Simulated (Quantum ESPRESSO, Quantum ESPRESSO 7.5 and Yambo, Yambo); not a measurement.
**BP (honeycomb monolayer): G0W0 on several meshes in Yambo**

Aim: the GW shift of BP (honeycomb monolayer) against the k mesh.

Main program and level: Quantum ESPRESSO 7.5 and Yambo 5.3.0; PBE and many-body steps on it, plane waves.

### Step 1. The starting structure

The cell holds 2 atoms: 1 B and 1 P. Its edges and angles: a = 3.213 Å, b = 3.213 Å, c = 14.000 Å, α = 90.0°, β = 90.0°, γ = 120.0°. Vacuum lies along c.

The structure was relaxed with PBE. The runs that relaxed it are not among those shown.

### Step 2. Empty states on the mesh, 12×12×1 mesh, 170 bands

This step: Quantum ESPRESSO 7.5; DFT, PBE, plane waves, norm-conserving pseudopotentials.

The sums over transitions need many empty states on a uniform mesh; this step solves for them.

pw.in

```
&control
  calculation = 'nscf'
  prefix = 'x'
  outdir = 'o'
  pseudo_dir = 'pseudo'
/
&system
  ibrav = 0
  nat = 2
  ntyp = 2
  ecutwfc = 68.0
  nbnd = 170
  force_symmorphic = .true.
/
&electrons
  conv_thr = 1e-9
  electron_maxstep = 80
  diago_full_acc = .true.
  diago_thr_init = 5e-6
/
ATOMIC_SPECIES
  B 10.81 B.upf
  P 30.974 P.upf
CELL_PARAMETERS angstrom
  3.2129855102 -0.0000000000 0.0000000000
  -1.6064927551 2.7825270738 0.0000000000
  0.0000000000 0.0000000000 14.0000000000
ATOMIC_POSITIONS crystal
  B 0.3333333333 0.6666666667 0.5000000000
  P 0.6666666667 0.3333333333 0.5000000000
K_POINTS automatic
  12 12 1 0 0 0
```

Started as:

```console
$ OMP_NUM_THREADS=1 mpirun -n 4 pw.x -nk 4 -in pw.in > pw.out
```

What it wrote:

```text
Program PWSCF v.7.5 starts

     This program is part of the open-source Quantum ESPRESSO suite
     for quantum simulation of materials; please cite
         "P. Giannozzi et al., J. Phys.:Condens. Matter 21 395502 (2009);
         "P. Giannozzi et al., J. Phys.:Condens. Matter 29 465901 (2017);
         "P. Giannozzi et al., J. Chem. Phys. 152 154105 (2020);
     in publications or presentations arising from this work. More details at

     Atomic positions and unit cell read from directory:
     o/x.save/

     Message from routine setup:
[...]
k = 0.0000 0.1925 0.0000 (  7968 PWs)   bands (ev):

[...]
34.5393  35.2518  35.7065  35.8499  36.7929  36.8315  37.7640  38.5650
     [... 10 further rows ...]
    67.0693  67.1713  67.4561  67.8420  68.2705  68.2724  68.6397  69.0926
    69.1103  69.1436

          k = 0.0000 0.2887 0.0000 (  8002 PWs)   bands (ev):

     [... further k-points ...]

     highest occupied, lowest unoccupied level (ev):    -2.4907   -1.5921

     XML data file, pseudopotentials, collected wavefunctions

=------------------------------------------------------------------------------=
   JOB DONE.
=------------------------------------------------------------------------------=
```

Wall time 57 s (4 MPI ranks of Arm Neoverse V1, shared host); peak memory 0.68 GiB; 3.8 min of CPU time.

This step gave:

| Item | Value |
| --- | --- |
| gap | 0.8986 eV |
| k of the valence top | 0.3333, 0.3333, 0 |
| k of the conduction bottom | 0.3333, 0.3333, 0 |
| least direct gap | 0.8986 eV |
| k points computed | 19 |
| lowest point of the top converged band, above the valence top | 68.7837 eV |

On this mesh the gap is 0.899 eV.

The density comes from a self-consistent run that is not shown.

### Step 3. Conversion and set-up

This step: Yambo 5.3.0; conversion and set-up on PBE, plane waves, norm-conserving pseudopotentials.

The states are converted to the many-body program's format and the q mesh is built.

Started as:

```console
$ (cd o/x.save; p2y > p2y.log; mv SAVE ../..); yambo > setup.log
```

What it wrote:

```text
 Yambo, version 5.3.0

 [02] CORE Variables Setup
 =========================

  [02.01] Unit cells
  ==================

  Cell kind             :  HCP
  Atoms in the cell     :  B  P
  number of B  atoms    :  1
  number of P  atoms    :  1

  List of atomic masses
  Mass of B     :  10.81000
  Mass of P     :  30.97400

  List of atomic coordinates    : [cc]
  B1       : -0.30358E-09   3.5055       13.228      order 1
  P1       :   3.03583   1.75274  13.22808  order 2

  Alat factors          :   6.07166   5.25821  26.45617 [a.u.]
  Direct lattice volume :  844.6423 [a.u.]
[...]
rlu = crystal or reduced units; cc = cartesian coordinates; iku = interal k-units

 Q [ 1]         [rlu]:  0.000000  0.000000  0.000000
 Q [ 2]         [rlu]: -0.62780E-18  0.83333E-01   0.0000
 Q [ 3]         [rlu]: -0.12556E-17  0.16667       0.0000
[...]
Q [ 8]         [rlu]:  0.083333  0.083333  0.000000
 Q [ 9]         [rlu]:  0.083333  0.166667  0.000000
 Q [10]         [rlu]:  0.083333  0.250000  0.000000
     [... 7 further rows ...]
 Q [18]         [rlu]:  0.250000  0.333333  0.000000
 Q [19]         [rlu]:  0.333333  0.333333  0.000000

  [03.01] X indexes
  =================

   [03.01.01] Sigma indexes
   ========================

 [06] Game Over & Game summary
```

### Step 4. 12×12×1

Now the one-shot GW correction: screening in the RPA, then the self-energy of the levels asked for.

This step: G0W0 on PBE, plane waves, norm-conserving pseudopotentials.

gw2.in

```
HF_and_locXC
gw0
dyson
ppa
em1d
rim_cut
rim_w
RandQpts= 3000000
RandGvec= 100 RL
CUTGeo= "slab z"
RandGvecW= 9 RL
EXXRLvcs= 68 Ry
VXCRLvcs= 272 Ry
Chimod= "HARTREE"
% BndsRnXp
 1 | 81 |
%
NGsBlkXp= 9.5 Ry
% LongDrXp
 1 | 1 | 0 |
%
% GbndRnge
 1 | 81 |
%
DysSolver= "n"
ExtendOut
PPAPntXp= 27.21138 eV
% QPkrange
 19 | 19 | 3 | 6 |
 1 | 1 | 3 | 6 |
%
```

Started as:

```console
$ OMP_NUM_THREADS=1 mpirun -n 4 yambo -F gw2.in -J gw2 -C gw2 > gw2.log
```

What it wrote:

```text
 Yambo, version 5.3.0

 [02] CORE Variables Setup
 =========================

  [... cell, symmetries and grids as in the set-up ...]

  [02.05] Energies & Occupations
  ==============================

  [X] === General ===
  [X] Electronic Temperature                        :  0.000000  0.000000 [eV K]
  [X] Bosonic    Temperature                        :  0.000000  0.000000 [eV K]
  [X] Finite Temperature mode                       : no
  [X] El. density                                   :  0.63917E+23 [cm-3]
  [X] Fermi Level                                   : -2.490659 [eV]

  [X] === Gaps and Widths ===
  [X] Conduction Band Min                           :  0.898579 [eV]
  [X] Valence Band Max                              :  0.000000 [eV]
  [X] Filled Bands                                  :   4
  [X] Empty Bands                                   :    5  170
  [X] Direct Gap                                    :  0.898579 [eV]
  [X] Direct Gap localized at k                     :  19
  [X] Indirect Gap                                  :  0.898579 [eV]
  [X] Indirect Gap between kpts                     :  19  19
  [X] Last valence band width                       :  2.917401 [eV]
  [X] 1st conduction band width                     :  3.651641 [eV]

 [03] Transferred momenta grid and indexing
 ==========================================

 IBZ Q-points                                      :  19
 BZ  Q-points                                      :  144

 K/Q-points units:
 rlu = crystal or reduced units; cc = cartesian coordinates; iku = interal k-units

 Q [ 1]         [rlu]:  0.000000  0.000000  0.000000
 Q [ 2]         [rlu]: -0.62780E-18  0.83333E-01   0.0000
 Q [ 3]         [rlu]: -0.12556E-17  0.16667       0.0000
 Q [ 4]         [rlu]: -0.18834E-17  0.25000       0.0000
 Q [ 5]         [rlu]: -0.25112E-17  0.33333       0.0000
 Q [ 6]         [rlu]: -0.31390E-17  0.41667       0.0000
 Q [ 7]         [rlu]:  0.37668E-17 -0.50000       0.0000
 Q [ 8]         [rlu]:  0.083333  0.083333  0.000000
 Q [ 9]         [rlu]:  0.083333  0.166667  0.000000
 Q [10]         [rlu]:  0.083333  0.250000  0.000000
     [... 7 further rows ...]
 Q [18]         [rlu]:  0.250000  0.333333  0.000000
 Q [19]         [rlu]:  0.333333  0.333333  0.000000

 [04] Coloumb potential Random Integration (RIM)
 ===============================================

 Performing RIM of v_slab

  [04.01] RIM initialization
  ==========================

  * Diagonal components only detected *

  8 x (sBL volume)        :  0.016315 [a.u.]
  sBZ random points       :  3000000
  Points outside the sBZ  :  24001124
  RL volume               :  0.293675 [a.u.]
  Integrated volume       :  0.293661 [a.u.]

  [04.02] RIM integrals
  =====================

  Gamma point sphere radius             :  0.023381 [a.u.]
  Points outside the sphere             :  2398760
  [Int_sBZ(q=0) 1/q^2]*(Vol_sBZ)^(-1/3) =:  6.912708
                                 should be <:  7.795600

  Summary of Coulomb integrals for non-metallic bands |Q|[au] RIM/Bare

  Q [1] 0.100000E-4 0.886745 * Q [2] 0.099577 0.785437
  Q [8] 0.172473 0.925976 * Q [3] 0.199155 0.951578
  Q [9] 0.263457 0.985185 * Q [4] 0.298732 0.993833
  Q [13] 0.344946 0.999913 * Q [10] 0.359031 1.000986
  Q [5] 0.398309 1.002882 * Q [14] 0.434047 1.003669
  Q [11] 0.456321 1.003866 * Q [6] 0.497887 1.003917
  Q [17] 0.517419 1.003867 * Q [15] 0.526914 1.003811
  Q [12] 0.554423 1.003640 * Q [7] 0.597464 1.003522
  Q [18] 0.605705 1.003277 * Q [16] 0.621860 1.003148
  Q [19] 0.689892 1.002667
  Non-periodic chartesian directions : none
  Optical renormalization            :  26.45617 [au]
  Polarizability dimension           : length

 [05] Coloumb potential CutOffslab
 =================================

 Cut directionsZ
 Slab Cutoff:Z
 Symmetry test passed : yes

 [06] Dipoles
 ============

  [06.01] Setup: observables and procedures
  =========================================

 [07] Dynamic Dielectric Matrix (PPA)
 ====================================

[...]
<3|nlXC|3> = -16.45009 -0.11291E-16 <3|lXC|3> = -12.01368  0.27099E-30
 <4|nlXC|4> = -11.73466  0.39986E-17 <4|lXC|4> = -10.93654  0.35403E-16
 <5|nlXC|5> = -7.450331 -0.11739E-17 <5|lXC|5> = -10.58602  0.47204E-16
 <6|nlXC|6> = -3.305105  0.33346E-18 <6|lXC|6> = -7.644392 -0.94408E-16

  [08.01] Hartree-Fock occupations report
  =======================================

  [Hartree-Fock] === General ===
  [Hartree-Fock] Electronic Temperature             :  0.000000  0.000000 [eV K]
  [Hartree-Fock] Bosonic    Temperature             :  0.000000  0.000000 [eV K]
  [Hartree-Fock] Finite Temperature mode            : no
  [Hartree-Fock] El. density                        :  0.63917E+23 [cm-3]
  [Hartree-Fock] Fermi Level                        : -2.490659 [eV]

  [Hartree-Fock] === Gaps and Widths ===
  [Hartree-Fock] Conduction Band Min                :  1.352790 [eV]
  [Hartree-Fock] Valence Band Max                   : -0.491525 [eV]
  [Hartree-Fock] Filled Bands                       :   4
  [Hartree-Fock] Empty Bands                        :    5  170
  [Hartree-Fock] Direct Gap                         :  1.844315 [eV]
  [Hartree-Fock] Direct Gap localized at k          :  18
  [Hartree-Fock] Indirect Gap                       :  1.844315 [eV]
  [Hartree-Fock] Indirect Gap between kpts          :  18  18
  [Hartree-Fock] Last valence band width            :  3.864710 [eV]
  [Hartree-Fock] 1st conduction band width          :  4.911260 [eV]

 [09] Dyson equation: Newton solver
 ==================================

  [09.01] RIM-W interpolation
  ===========================

  [WARNING] RIM-W works only for 2D semiconductors with slab cutoff
  Found compatible q grid: 2D
  q_min[ 1 ]:  0.83333E-01  0.73391E-12   0.0000     [rlu]
   0.083333  0.041667  0.000000 [iku]
  q_min[ 2 ]:  0.62780E-18  0.83333E-01   0.0000     [rlu]
   0.62780E-18  0.83333E-01   0.0000     [iku]
  G-vectors :   9
  G-vectors loaded:   63
  Number of interpolated frequencies:  2

  Evaluating coefficients q = 0
  Evaluating coefficients q = 0

  [09.02] RIM-W integrals
  =======================

  8 x (sBL volume)        :  0.016315 [a.u.]
  sBZ random points       :  3000000
  Points outside the sBZ  :  24001124
  RL volume               :  0.293675 [a.u.]
  Integrated volume       :  0.293661 [a.u.]

  [09.03] RIM integrals
  =====================

  Comparison between head Wc = W - v averages: < Wc > [au] RIM-W/RIM

   < -Wc [Q = 1] > 0.194993E-1 0.292219E-4 * < -Wc [Q = 2] > 0.004502 0.004433
   < -Wc [Q = 3] > 0.001052 0.001038 * < -Wc [Q = 4] > 0.385822E-3 0.382135E-3
   < -Wc [Q = 5] > 0.179865E-3 0.178712E-3 * < -Wc [Q = 6] > 0.973830E-4 0.969364E-4
   < -Wc [Q = 7] > 0.582065E-4 0.579974E-4 * < -Wc [Q = 8] > 0.001462 0.001439
   < -Wc [Q = 9] > 0.529887E-3 0.523897E-3 * < -Wc [Q = 10] > 0.237071E-3 0.235311E-3
   < -Wc [Q = 11] > 0.123911E-3 0.123287E-3 * < -Wc [Q = 12] > 0.720611E-4 0.717923E-4
   < -Wc [Q = 13] > 0.262510E-3 0.260320E-3 * < -Wc [Q = 14] > 0.141492E-3 0.140689E-3
   < -Wc [Q = 15] > 0.830903E-4 0.827680E-4 * < -Wc [Q = 16] > 0.521651E-4 0.520199E-4
   < -Wc [Q = 17] > 0.871932E-4 0.868237E-4 * < -Wc [Q = 18] > 0.562307E-4 0.560675E-4
   < -Wc [Q = 19] > 0.388686E-4 0.387883E-4

  Comparison between head Wc = W - v averages: < Wc > [au] RIM-W/RIM

   < -Wc [G = 1,G`=0] > 0.194993E-1 0.292219E-4 * < -Wc [G = 2,G`=0] >-0.776078E-3  0.00000
   < -Wc [G = 3,G`=0] >-0.776078E-3  0.00000 * < -Wc [G = 4,G`=0] > 0.320197E-4  0.00000
   < -Wc [G = 5,G`=0] > 0.320197E-4  0.00000 * < -Wc [G = 6,G`=0] >-0.131354E-4  0.00000
   < -Wc [G = 7,G`=0] >-0.131354E-4  0.00000 * < -Wc [G = 8,G`=0] >-0.213310E-5  0.00000
   < -Wc [G = 9,G`=0] >-0.213310E-5  0.00000

 [10] G0W0 (W PPA)
 =================

 [  GW  ] Bands range     :    1   81
 [GW/PPA] G damping       :  0.100000 [eV]

 QP @ state[ 1 ] K range:  1  1
 QP @ state[ 1 ] b range:   3   6
 QP @ state[ 2 ] K range:  19  19
 QP @ state[ 2 ] b range:   3   6

  Sc/G bands                                       :    1   81
  Sc/G damping                                     :  0.100000 ev
  Sc bands terminator                              : no
  Sx RL components                                 :   7923

  QP @ state[ 1 ] K range                          :  1  1
  QP @ state[ 1 ] b range                          :   3   6
  QP @ state[ 2 ] K range                          :  19  19
  QP @ state[ 2 ] b range                          :   3   6
  GF energies kind                                 : Perdew, Burke & Ernzerhof(X)+Perdew, Burke & Ernzerhof(C)
  GF WF`s kind                                     : Perdew, Burke & Ernzerhof(X)+Perdew, Burke & Ernzerhof(C)
  Xs energies kind                                 : Perdew, Burke & Ernzerhof(X)+Perdew, Burke & Ernzerhof(C)
  Xs WF`s kind                                     : Perdew, Burke & Ernzerhof(X)+Perdew, Burke & Ernzerhof(C)

 [14] Game Over & Game summary
```

This step gave:

- G0W0 gap on the points computed: 1.929 eV
- starting gap on the mesh: 0.8986 eV
- k of the valence top: 0.3333, 0.3333, 0
- k of the conduction bottom: 0.3333, 0.3333, 0
- least direct G0W0 gap on the computed points: 1.929 eV
- Z at the valence top: 0.7328
- Z at the conduction bottom: 0.7348

The gap on the mesh goes from 0.90 eV to 1.93 eV, a correction of +1.03 eV.

### Step 5. Empty states on the mesh, 6×6×1 mesh, 81 bands

This step: Quantum ESPRESSO 7.5; DFT, PBE, plane waves, norm-conserving pseudopotentials.

pw.in: that of step 2 with these lines changed.

```diff
@@ -11,3 +11,3 @@
   ecutwfc = 68.0
-  nbnd = 170
+  nbnd = 81
   force_symmorphic = .true.
@@ -31,2 +31,2 @@
 K_POINTS automatic
-  12 12 1 0 0 0
+  6 6 1 0 0 0
```

Started as:

```console
$ OMP_NUM_THREADS=1 mpirun -n 4 pw.x -nk 4 -in pw.in > pw.out
```

What it wrote:

```text
[banner, memory and clock lines left out]
Program PWSCF v.7.5 starts

     Atomic positions and unit cell read from directory:
     o/x.save/

     Message from routine setup:
     using ibrav=0 with symmetry is DISCOURAGED, use correct ibrav instead

     G-vector sticks info

     bravais-lattice index     =            0
     lattice parameter (alat)  =       6.0717  a.u.
     unit-cell volume          =     844.6423 (a.u.)^3
     number of atoms/cell      =            2
     number of atomic types    =            2
     number of electrons       =         8.00
[...]
11.0853  11.1306  15.9255  16.6380  16.6380  17.3054  18.5728  20.0274
[...]
37.3193

          k = 0.0000 0.1925 0.0000 (  7968 PWs)   bands (ev):

[...]
39.0704

          k = 0.0000 0.3849 0.0000 (  7982 PWs)   bands (ev):

[...]
33.8922  33.9569  34.9273  34.9931  35.1575  35.7521  36.0155  36.6863
    36.9911  37.4257  37.6607  38.6283  38.6778  38.9433  39.1029  40.0153
    40.3014

          k = 0.0000-0.5774 0.0000 (  8014 PWs)   bands (ev):

     [... further k-points ...]

     highest occupied, lowest unoccupied level (ev):    -2.4907   -1.5921

     XML data file, pseudopotentials, collected wavefunctions
```

It took 9.6 s on 4 MPI ranks; peak memory 0.46 GiB.

This step gave:

- gap: 0.8986 eV
- k of the valence top: 0.3333, 0.3333, 0
- k of the conduction bottom: 0.3333, 0.3333, 0
- least direct gap: 0.8986 eV
- k points computed: 7
- lowest point of the top converged band, above the valence top: 39.81 eV

On this mesh the gap is 0.899 eV.

[end of part 1 of 2]

[Paths, hosts, dates, memory and timing lines, banners, echoed tables and standing remarks are left out of the program output.]

[Logs are printed without paths, hosts, clocks, repeated set-up lines and the standing remarks that a program may print on its own settings, such as how far it seeks lower states.]

[Runs of the session that timed out or met a known fault of the program may be left out.]

[Hosts, paths, dates, database ids (printed as entryN), source tags and the programs' standing remarks are cut or masked in the printed files.]
